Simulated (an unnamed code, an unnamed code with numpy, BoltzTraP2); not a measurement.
## LiAgH2 (invented, CuAu-ordered zincblende type): electron mobility, acoustic against temperature, fitted and tested on a withheld row

System: LiAgH2 (invented, CuAu-ordered zincblende type), 1 Li, 1 Ag and 2 H in the cell, space group P-4m2. Cell as run: a = 3.004, b = 3.004, c = 4.266 Å, angles 90.0, 90.0, 90.0°, 4 atoms. From the study “LiAgH2 (invented, CuAu-ordered zincblende type): polar coupling, polarons and model mobilities”.

Method: DFT LDA, scalar-relativistic, plane waves, PAW (unnamed code). Settings shared by all rows: cutoff 420 eV. The relaxation-time mobilities include in-scattering, computed again from the inputs after a first pass without it. The continuum model cannot tell whether a carrier traps itself on a few atoms, as holes do in many halides and oxides. Two models stand side by side: the polaron model dresses the carrier and counts polar modes alone, while the relaxation-time model keeps the bare mass and adds acoustic and impurity scattering, so their mobilities need not agree. Hellwarth's formula also reads low where kT is well under the phonon energy, by about 3kT/2ħω. These are closed-form models on parabolic, isotropic bands, good for trends.

Models at n = N_ionised = 1e16 cm^-3; no intervalley or optical deformation scattering.

Results; the value marked ? is withheld:

| temperature (K) | electron mobility, acoustic (cm²/Vs) |
| --- | --- |
| 100 | 12500 |
| 150 | 6780 |
| 200 | ? |
| 300 | 2400 |
| 400 | 1560 |
| 500 | 1110 |
| 700 | 673 |

Q: Choose a law, fit it, and give the withheld electron mobility, acoustic (temperature = 200 K).

**Law.** Phonon-limited mobilities often follow a power of the temperature over a limited range, a straight line of ln μ against ln T. Only rows from 200 K up are used. In symbols, ln μ = c0 + c1 ln T, with electron mobility, acoustic in cm²/Vs.

**Fit.** Least squares on 4 rows: the means are 6.11525 for ln T and 7.16485 for ln μ; the sums about the means are Sxx = 0.384441 and Sxy = -0.577481. So c1 = Sxy/Sxx = -1.5021 and c0 = 7.16485 − c1 × 6.11525 = 16.351.

| temperature (K) | ln T | ln μ | computed | fit | computed − fit |
| --- | --- | --- | --- | --- | --- |
| 300 | 5.7038 | 7.7832 | 2400 | 2400.2 | -0.2 |
| 400 | 5.9915 | 7.3524 | 1560 | 1558.0 | 2.0 |
| 500 | 6.2146 | 7.0121 | 1110 | 1114.4 | -4.4 |
| 700 | 6.5511 | 6.5117 | 673 | 672.2 | 0.8 |

The exponent is c1 = -1.5, so μ goes as T^-1.5 over this range. This recovers the T^(−3/2) law that the deformation-potential formula has built in.

**Prediction.** At temperature = 200 K, ln T = 5.2983, the fit gives ln μ = 8.3924, so the law predicts 4413.5 cm²/Vs. The computed value is 4400 cm²/Vs, 13.5 below the prediction (0.3 % of it). The row lies beyond the fitted rows, so this is an extrapolation.

Measured cost of this study's runs, whether or not they are used above (LDA, LiAgH2, 4 atoms), all on 2 threads of Arm Neoverse V2, shared host:

| program | run | k-mesh | cutoff | dense mesh | runs | wall time |
| --- | --- | --- | --- | --- | --- | --- |
| unnamed code | SCF | 6×6×4 | 420 eV | – | 1 | 0.99 s |
| unnamed code | cell relaxation | 10×10×6 | 420 eV | – | 3 | 4.7 to 17 s each |
| unnamed code | SCF, dense-mesh levels and bands, from a saved state | 10×10×6 | 420 eV | 18×18×14 | 1 | 13 s |
| unnamed code | SCF and states at listed k-points, from a saved state | 10×10×6 | 420 eV | – | 3 | 3.1 to 5.8 s each |
| BoltzTraP2 | BoltzTraP2 interpolation and integration | – | – | 18×18×14 | 1 | 4.3 s |
| unnamed code | relaxation of atoms and states at listed k-points | 8×8×6 | 420 eV | – | 6 | 4 to 8.9 s each |
| unnamed code | DFPT phonons | 10×10×6 | 420 eV | – | 1 | 76 s |

[Hosts, paths, dates, database ids (printed as entryN), source tags and the programs' standing remarks are cut or masked in the printed files.]
